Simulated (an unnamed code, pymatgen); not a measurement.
# An unknown phase: cell and symmetry from its lines

Radiation: Co Kα1 X-rays, λ = 1.78896 Å. One phase. Its formula is CdCu2Si2. Its calculated density is 6.44 g/cm³.

Simulated with pymatgen: kinematic powder X-ray diffraction, neutral independent atoms without anomalous dispersion, Lorentz-polarisation factor of an unpolarised beam without monochromator; isotropic B of 0.81 Å² (Cd), 0.94 Å² (Cu) and 0.82 Å² (Si). Listed are lines of intensity 1 or more between 0° and 80°.

| 2θ (°) | d (Å) | I |
| --- | --- | --- |
| 28.632 | 3.6175 | 22.9 |
| 38.154 | 2.7368 | 1.3 |
| 41.057 | 2.5508 | 37.4 |
| 41.177 | 2.5436 | 17.1 |
| 43.571 | 2.4101 | 100.0 |
| 55.061 | 1.9352 | 33.6 |
| 57.382 | 1.8632 | 3.6 |
| 59.553 | 1.8011 | 15.1 |
| 63.229 | 1.7064 | 4.7 |
| 70.927 | 1.5417 | 13.2 |
| 71.011 | 1.5401 | 11.7 |
| 76.710 | 1.4415 | 12.3 |

Find the lattice, the cell and the symmetry.

A cell with tetragonal axes accounts for every line: 1/d² = (h² + k²)/a² + l²/c². Least squares over the listed lines gives 1/a² = 0.066757 and 1/c² = 0.009660 Å⁻².

| 2θ (°) | 1/d² obs | hkl | 1/d² calc |
| --- | --- | --- | --- |
| 28.632 | 0.07642 | 101 | 0.07642 |
| 38.154 | 0.13351 | 110 | 0.13351 |
| 41.057 | 0.15370 | 103 | 0.15369 |
| 41.177 | 0.15456 | 004 | 0.15456 |
| 43.571 | 0.17215 | 112 | 0.17215 |
| 55.061 | 0.26703 | 200 | 0.26703 |
| 57.382 | 0.28807 | 114 | 0.28807 |
| 59.553 | 0.30825 | 105 | 0.30825 |
| 63.229 | 0.34344 | 211 | 0.34344 |
| 70.927 | 0.42072 | 213 | 0.42072 |
| 71.011 | 0.42158 | 204 | 0.42158 |
| 76.710 | 0.48127 | 116 | 0.48127 |

Cell: a = 3.8704 Å, c = 10.1746 Å; volume 152.4 Å³.

All indices obey h+k+l=2n, so the lattice is body-centred (I). The space group sets no further condition on zones or rows. Absences alone leave I4, I-4, I4/m, I422, I4mm, I-4m2, I-42m and I4/mmm; intensities must choose among them. The listed lines don't settle it: they also obey conditions that the true group lacks (for one, 00l: l=4n), since the lines that break them are weak, overlapped or out of range. Groups such as I4_1 and I4_122, each with conditions of its own, can't be excluded from this list.

Z = ρV/(1.6605 M) = 6.44 × 152.4/(1.6605 × 295.67) = 2.00, so Z = 2.

Structure used (CdCu₂Si₂, I4/mmm (no. 139)):

| site | atom | x | y | z |
| --- | --- | --- | --- | --- |
| 2a | Cd | 0 | 0 | 0 |
| 4d | Cu | 1/2 | 0 | 1/4 |
| 4e | Si | 1/2 | 1/2 | 0.1140 |

The structure is made up (other elements in a known structure type) and was relaxed with DFT (PBEsol) in that symmetry; it need not be stable.

Run times and hardware (CdCu2Si2), all on 4 threads of Arm Neoverse V1, shared host:

| program | run | level | atoms | k-mesh | cutoff | wall time |
| --- | --- | --- | --- | --- | --- | --- |
| pymatgen | X-ray powder pattern | – | – | – | – | 1.5 s |
| unnamed code | cell relaxation | PBEsol, spin-polarised | 5 | 10×10×10 | 420 eV | 1.7 min |

[A formula made up here can match a known compound.]
